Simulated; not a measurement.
Entries from a set of simulations; values are calculated unless marked as measured.

## Stretching the Ti chain started as a zigzag

The cell holds 2 atoms: 2 Ti. Its edges and angles: a = 9.000 Å, b = 7.500 Å, c = 3.378 Å, α = 90.0°, β = 90.0°, γ = 90.0°. Vacuum lies along a and b. The structure's axis is c.

```
Ti
1.0
     9.00000    0.00000    0.00000
     0.00000    7.50000    0.00000
     0.00000    0.00000    3.37756
Ti
2
Direct
  0.40183 0.50000 0.00000
  0.59817 0.50000 0.50000
```

```yaml
method: DFT PBE, plane waves, PAW; relaxation at a fixed period (and 3 further levels or steps)
program: unnamed code
settings_of_one_run: stretch 1.3, cutoff 420 eV, 1×1×24 k-mesh, Fermi-Dirac occupations, smearing width 0.05 eV, collinear spin, starting moments 2 2 μB
cost: 20 runs, 16 min in all on 4 threads of Arm Neoverse V1, shared host (the runs of this entry)
notes: The run is spin-polarised, with a total moment of 4.36 μB a cell (absolute 4.36). Values taken over the cell’s volume include its vacuum. No search over magnetic orders was made; another may lie lower.
relaxed_cell_length: 2.598 Å
conductance_at_period_x_0p88: 3.69 G₀
conductance_at_period_x_1p0: 3.51 G₀
conductance_at_period_x_1p13: 3.98 G₀
conductance_at_period_x_1p3: 2.38 G₀
absolute_moment_at_period_x_0p88: 0.771 μB
absolute_moment_at_period_x_1p0: 0.380 μB
absolute_moment_at_period_x_1p3: 4.36 μB
```

The moment is 0.77 μB at the shortest period and 4.36 μB at the longest; it jumps by 4.02 μB between two neighbouring lengths, a change of magnetic state rather than a smooth growth. The conductance goes from 3.69 G₀ at the shortest period to 2.38 G₀ at the longest, while the magnetic state changes too.

[Logs are printed without paths, hosts, clocks, repeated set-up lines and the standing remarks that a program may print on its own settings, such as how far it seeks lower states.]

[Hosts, paths, dates, database ids (printed as entryN), source tags and the programs' standing remarks are cut or masked in the printed files.]
